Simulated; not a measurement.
Records of electronic-structure calculations.

```xyz
11
Lattice="8.146 0.000 0.000 0.000 2.715 0.000 0.000 0.000 22.760" Properties=species:S:1:pos:R:3 subject="Simulated STM of Ir(100)-(3x1) missing row" method="plane-wave DFT, PBE, built-in PAW; Tersoff-Hamann images (and 4 further levels or steps)" program="unnamed code" settings_of_one_run="cutoff 420 eV, 8×22×1 k-mesh, Fermi-Dirac occupations, smearing width 0.05 eV, surface Ir(100)-(3x1) missing row, biases (-0.05, -0.4, -1.2, 0.05, 0.4, 1.2) V, heights (3, 5) Å" cost="6 runs, 15 min in all on 4 threads of Arm Neoverse V1, shared host (the runs of this entry)" notes="The program’s warnings: xc potential rough in thin density. Windows of 0.1 eV or less hold few states of the mesh, so their images are sensitive to sampling. The in-plane cell was held at the value typed in, not relaxed. Spin-orbit coupling is left out, which matters for the bands of elements this heavy." work_function="5.26 eV" filled_states_sample_bias_minus_0p05_v_setpoint_the_mean_density_at_3_a="corrugation 1.0 Å, highest over Ir" filled_states_sample_bias_minus_0p05_v_setpoint_the_mean_density_at_5_a="corrugation 0.49 Å, highest 1.3 Å off the nearest upper atom (Ir)" filled_states_sample_bias_minus_0p4_v_setpoint_the_mean_density_at_3_a="corrugation 1.3 Å, highest over Ir" filled_states_sample_bias_minus_0p4_v_setpoint_the_mean_density_at_5_a="corrugation 0.59 Å, highest 1.3 Å off the nearest upper atom (Ir)" filled_states_sample_bias_minus_1p2_v_setpoint_the_mean_density_at_3_a="corrugation 1.4 Å, highest over Ir" filled_states_sample_bias_minus_1p2_v_setpoint_the_mean_density_at_5_a="corrugation 0.69 Å, highest 1.3 Å off the nearest upper atom (Ir)" empty_states_sample_bias_plus_0p05_v_setpoint_the_mean_density_at_3_a="corrugation 1.2 Å, highest over Ir" empty_states_sample_bias_plus_0p05_v_setpoint_the_mean_density_at_5_a="corrugation 0.68 Å, highest 1.3 Å off the nearest upper atom (Ir)" empty_states_sample_bias_plus_0p4_v_setpoint_the_mean_density_at_3_a="corrugation 1.1 Å, highest over Ir" empty_states_sample_bias_plus_0p4_v_setpoint_the_mean_density_at_5_a="corrugation 0.42 Å, highest over Ir" empty_states_sample_bias_plus_1p2_v_setpoint_the_mean_density_at_3_a="corrugation 1.2 Å, highest over Ir" empty_states_sample_bias_plus_1p2_v_setpoint_the_mean_density_at_5_a="corrugation 0.50 Å, highest over Ir"
Ir    1.358    1.358    8.500
Ir    4.073    1.358    8.500
Ir    6.788    1.358    8.500
Ir    0.000    0.000   10.420
Ir    2.715    0.000   10.420
Ir    5.431    0.000   10.420
Ir    1.358    1.358   12.296
Ir    4.128    1.358   12.410
Ir    6.733    1.358   12.410
Ir    0.031    0.000   14.148
Ir    2.684    0.000   14.148
```

[Logs are printed without paths, hosts, clocks, repeated set-up lines and the standing remarks that a program may print on its own settings, such as how far it seeks lower states.]

[Hosts, paths, dates, database ids (printed as entryN), source tags and the programs' standing remarks are cut or masked in the printed files.]
